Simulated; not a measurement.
# Simulated STM of Ni(110) with every second atom of each close-packed row removed, part 3 of 3

Aim: Tersoff-Hamann images and vacuum spectra of Ni(110) with every second atom of each close-packed row removed.

Plane-wave DFT, PBE, built-in PAW (the session's first sound run).

So far, work function, upper face (eV): step 2 (relaxing the slab) 4.35; step 3 (images and spectra) 4.36.

## (4) Varying the input

Level of this step: plane-wave DFT, PBE, built-in PAW; Tersoff-Hamann images.

A run with a changed input: it repeats the earlier run that gave the images with kpoints.mp_grid.grid from [18, 12, 1] to [4, 3, 1]; its output block differs too.

Input file input.yaml:

```yaml
crystal:
  lattice:
    - [3.52, 0.0, 0.0]
    - [0.0, 4.9780317396, 0.0]
    - [0.0, 0.0, 21.9780317396]
  atoms:
    - { symbol: Ni, position: [0.0, 0.0, 0.3867498282], spin: 0.7 }
    - { symbol: Ni, position: [0.0, 0.5, 0.3867498282], spin: 0.7 }
    - { symbol: Ni, position: [0.5, 0.25, 0.4433749141], spin: 0.7 }
    - { symbol: Ni, position: [0.5, 0.75, 0.4433749141], spin: 0.7 }
    - { symbol: Ni, position: [0.0, 0.0, 0.4985661848], spin: 0.7 }
    - { symbol: Ni, position: [0.0, 0.5, 0.5008827101], spin: 0.7 }
    - { symbol: Ni, position: [0.5, 0.2521855626, 0.5559737265], spin: 0.7 }
    - { symbol: Ni, position: [0.5, 0.7478144374, 0.5559737265], spin: 0.7 }
    - { symbol: Ni, position: [0.0, 0.0, 0.6053194095], spin: 0.7 }
magnetization:
  spin_polarized: true
kpoints:
  mp_grid: { grid: [4, 3, 1] }
hamiltonian:
  xc: pbe
scf:
  occupations: { method: fermi_dirac, width: 0.05 }
  convergence: { dr2_threshold: 1.0e-09 }
  n_extra_bands: 20
efield:
  axis: 3
  dipole_correction: true
  ramp_position: 0.97
  ramp_width: 0.06
output:
  band_densities: [{ e_range: [-0.4, 0] }, { e_range: [0, 0.4] }]
  write_potential: true
  write_density: true
  volumetric_format: npy
```

Launch:

```bash
> dft run input.yaml --threads 4 --pin off --max-ram 6144MiB --backend cpu --events-out ev --progress --plain --runs-dir out
```

Numbers of over 12 decimals in the logs are rounded to 6 here.

What it wrote:

```text
[...]
Crystal: 9 atoms, lattice volume = 385.114 Å³
Basis set: ecut = 420 eV, 7531 PW (Γ)
Bands: 101, of which v1, the nominal top of the filled ones, is band 81 counted from 1 (80 counted from 0)
Symmetry: 4 space group operations
k-points: 6 of 12
[...]
Starting moments: Σ|m| = 6.3 μB on 9 of 9 sites
[...]
SCF iter   1: F=—  HF=-52543.165480 eV  |F-HF|=—  |Δ(HF+E_count)|=         —  Δρ=2.79e-2 (↑2.59e-2 ↓2.79e-2)  dr2=9.96e0  dr2_m=2.01e0  M=7.860 μB ∫|m|=8.206 μB  β_m=1.00  ethr=3.10e-3  p=0.000 e·Å  D=4.17e-7 V/Å  ΔV_dip=-0.00 eV  dr2_dipole=1.87e-3  V_vac-E_F(+/−)=6.94/6.94 eV  ⟨swp⟩=11.3  Hψ=6230  notcnv=0  defer=32
[...]
SCF iter  21: F=-52552.015965 eV  HF=-52552.015965 eV  |F-HF|=5.17e-10  |Δ(HF+E_count)|=  1.60e-10  Δρ=2.33e-7 (↑5.23e-8 ↓2.33e-7)  dr2=3.45e-10  dr2_m=3.61e-11  M=6.325 μB ∫|m|=7.199 μB  ethr=1.00e-12  p=0.014 e·Å  D=6.56e-3 V/Å  ΔV_dip=-0.14 eV  dr2_dipole=5.00e-11  V_vac-E_F(+/−)=4.39/4.53 eV  ⟨swp⟩=13.2  Hψ=4384  notcnv=0
SCF 1 converged in 21 iterations: F = -52552.015965 eV  dr2 = 3.45e-10
[...]
SCF converged after 21 iterations
Magnetization: 6.3251 μB (84.1626 up, 77.8374 down)
Absolute magnetization: 7.2050 μB (∫|ρ↑−ρ↓|, with the PAW one-centre terms)
[...]
Per-site moments (μB) at R_I (Å): [(0.777915, 1.013720), (0.809592, 1.026719), (0.666236, 1.020282), (0.666236, 1.020282), (0.704717, 0.967818), (0.701076, 1.017585), (0.721931, 0.997686), (0.721931, 0.997686), (0.852993, 0.967818)]
Free energy (F): -52552.015965 eV
[...]
Internal energy: -52551.862050 eV  (E = F + TS)
E sigma→0 (E₀):  -52551.939008 eV
Entropy (-TS):   -0.153915 eV (-17.102 meV/atom)
Fermi energy:    1.332229 eV
Dipole field:    D = 0.006556 V/Å  (p = 0.013954 e·Å, saw-weighted, corrected)
Work function:   Φ+ = 4.3901 eV   Φ− = 4.5342 eV
[...]
--- Band table (eV; the first three rows and the last of 12) ---
  k-point 0 ↑: bands = [... 77 lower, 0.6286, 0.7217, 0.7370, 0.7437, 0.7701, 0.9006, 0.9838, 2.5415, ... 16 higher]
  k-point 1 ↑: bands = [... 77 lower, 0.5319, 0.5954, 0.6179, 0.6748, 0.7043, 0.7196, 0.7810, 0.9479, ... 16 higher]
  k-point 2 ↑: bands = [... 77 lower, 0.5633, 0.5784, 0.7346, 0.7438, 0.7700, 0.9327, 1.0863, 2.3113, ... 16 higher]
  k-point 5 ↓: bands = [... 77 lower, 1.2821, 1.2938, 1.3290, 1.5344, 1.5652, 1.6180, 2.1279, 2.1917, ... 16 higher]
--- Band densities, each state counted as filled ---
  window                                       electrons  max residual (eV)  cut levels
  e_range: [-0.4, 0]                 0.750000 + 6.416667             2.2e-6           0
  e_range: [0, 0.4]                  0.666667 + 5.916667             7.4e-6           0
```

Wall time 34 s (4 threads of Arm Neoverse V1, shared host); peak memory 1.2 GiB; 2.2 min of CPU time.

| quantity | this run | earlier run | difference |
| --- | --- | --- | --- |
| work function, upper face (eV) | 4.390 | 4.364 | 0.026 |
| work function, lower face (eV) | 4.534 | 4.506 | 0.028 |
| dipole along the normal (e·Å) | 0.01395 | 0.01379 | 1.7e-4 |
| total moment (μB) | 6.325 | 6.520 | -0.20 |
| decay constant at -0.4 V (Å⁻¹) | 1.133 | 1.139 | -0.0058 |
| corrugation at -0.4 V, setpoint from 3 Å (Å) | 0.7063 | 0.6994 | 0.0068 |
| corrugation at -0.4 V, setpoint from 3 Å, polarised tip (Å) | 0.7058 | 0.7194 | -0.014 |
| decay constant at +0.4 V (Å⁻¹) | 1.096 | 1.084 | 0.012 |
| corrugation at +0.4 V, setpoint from 3 Å (Å) | 1.077 | 0.8022 | 0.27 |

What moves beyond 0.01 in its unit (for the dipole 0.5 % and 5e-5 e·Å, for corrugations under 0.1 Å a tenth of their size): corrugation at +0.4 V, setpoint from 3 Å (+0.274 Å), total moment (-0.195 μB), work function, lower face (+0.0279 eV), work function, upper face (+0.0261 eV) and dipole along the normal (+0.000168 e·Å), among others.

The change shows in the results, which are not taken further.

## (5) Varying the input

This step: plane-wave DFT, PBE, built-in PAW; Tersoff-Hamann images, but for the change named below.

Another changed input: it repeats the earlier run that gave the images with scf.mixing.algorithm to broyden, scf.mixing.beta to 0.3, scf.mixing.ndim to 4, hamiltonian.pseudopotentials to kind: paw, source: dft, scf.eigensolver.kind to davidson and basis.precision to f64; its output block differs too.

Edit input.yaml of step 4 so:

```diff
@@ -18,5 +18,6 @@
 kpoints:
-  mp_grid: { grid: [4, 3, 1] }
+  mp_grid: { grid: [18, 12, 1] }
 hamiltonian:
   xc: pbe
+  pseudopotentials: { kind: paw, source: dft }
 scf:
@@ -25,2 +26,4 @@
   n_extra_bands: 20
+  mixing: { algorithm: broyden, beta: 0.3, ndim: 4 }
+  eigensolver: { kind: davidson }
 efield:
@@ -35 +38,3 @@
   volumetric_format: npy
+basis:
+  precision: f64
```

What it wrote:

```text
scf.n_extra_bands = 20 over 81 filled bands (N_el = 162.0): the run solves 101 bands
Engine: dft, aarch64-unknown-linux-gnu
Pseudopotentials: kind: paw
Pseudopotential: Ni, paw, valence charge 18, recommended cutoff 920 eV (normal), Ni.paw
Functional definition: PBE
  parameter kappa = 0.804
  parameter beta = 0.066725
  exchange = pbe_x(kappa = kappa, mu = beta*pi^2/3)
  correlation = pbe_c(beta = beta)
name one with --spill-dir DIR, on a local disk that has 1.95 GiB free on top of a fifth of its size, which is kept free (a 1 TiB disk: 206.75 GiB free)
with nothing else changed it takes a maximum of at least 7.23 GiB, with nothing to spare, and 7.95 GiB leaves up to a tenth: --max-ram 7.95GiB where that set the maximum, else more of the term that did, and with no share typed, where 7.95 GiB is over 0.88 of the host's memory or its container's limit, a share of 0.88 or more that holds the maximum too (--max-ram-frac F), where one does; The budget is ten elevenths of [...]
```

Wall time 0.72 s (4 threads); peak memory 0.29 GiB.

The program refused the input before any cycle.

## (6) Outcome

| Property | Result |
| --- | --- |
| work function | 4.36 eV |
| filled states, sample bias -0.05 V, setpoint the mean density at 3 Å | corrugation 0.70 Å, highest over Ni |
| filled states, sample bias -0.05 V, setpoint the mean density at 5 Å | corrugation 0.30 Å, highest over Ni |
| filled states, sample bias -0.4 V, setpoint the mean density at 3 Å | corrugation 0.70 Å, highest over Ni |
| filled states, sample bias -0.4 V, setpoint the mean density at 5 Å | corrugation 0.27 Å, highest over Ni |
| filled states, sample bias -1.2 V, setpoint the mean density at 3 Å | corrugation 0.61 Å, highest over Ni |
| filled states, sample bias -1.2 V, setpoint the mean density at 5 Å | corrugation 0.25 Å, highest over Ni |
| empty states, sample bias +0.05 V, setpoint the mean density at 3 Å | corrugation 0.58 Å, highest over Ni |
| empty states, sample bias +0.05 V, setpoint the mean density at 5 Å | corrugation 0.24 Å, highest over Ni |
| empty states, sample bias +0.4 V, setpoint the mean density at 3 Å | corrugation 0.80 Å, highest over Ni |
| empty states, sample bias +0.4 V, setpoint the mean density at 5 Å | corrugation 0.31 Å, highest over Ni |
| empty states, sample bias +1.2 V, setpoint the mean density at 3 Å | corrugation 0.71 Å, highest over Ni |
| empty states, sample bias +1.2 V, setpoint the mean density at 5 Å | corrugation 0.33 Å, highest over Ni |

The bright spots lie over Ni in the filled states and over Ni in the empty states, with corrugations from 0.24 to 0.80 Å. Between 3 and 5 Å the density falls as exp(−2κz) with κ from 1.08 to 1.17 Å⁻¹, so the current drops by a factor of 8.7 to 10 per ångström. A spin-polarised tip changes the corrugation; over all biases run the largest change is from 0.61 to 0.67 Å. Windows of 0.1 eV or less hold few states of the mesh, so their images are sensitive to sampling. The Tersoff-Hamann model takes an s-wave tip and leaves out forces between tip and sample. The in-plane cell was held at the value typed in, not relaxed. The magnetic order is the one reached from the typed start; other orders were not compared.

[Logs are printed without paths, hosts, clocks, repeated set-up lines and the standing remarks that a program may print on its own settings, such as how far it seeks lower states.]

[Hosts, paths, dates, database ids (printed as entryN), source tags and the programs' standing remarks are cut or masked in the printed files.]
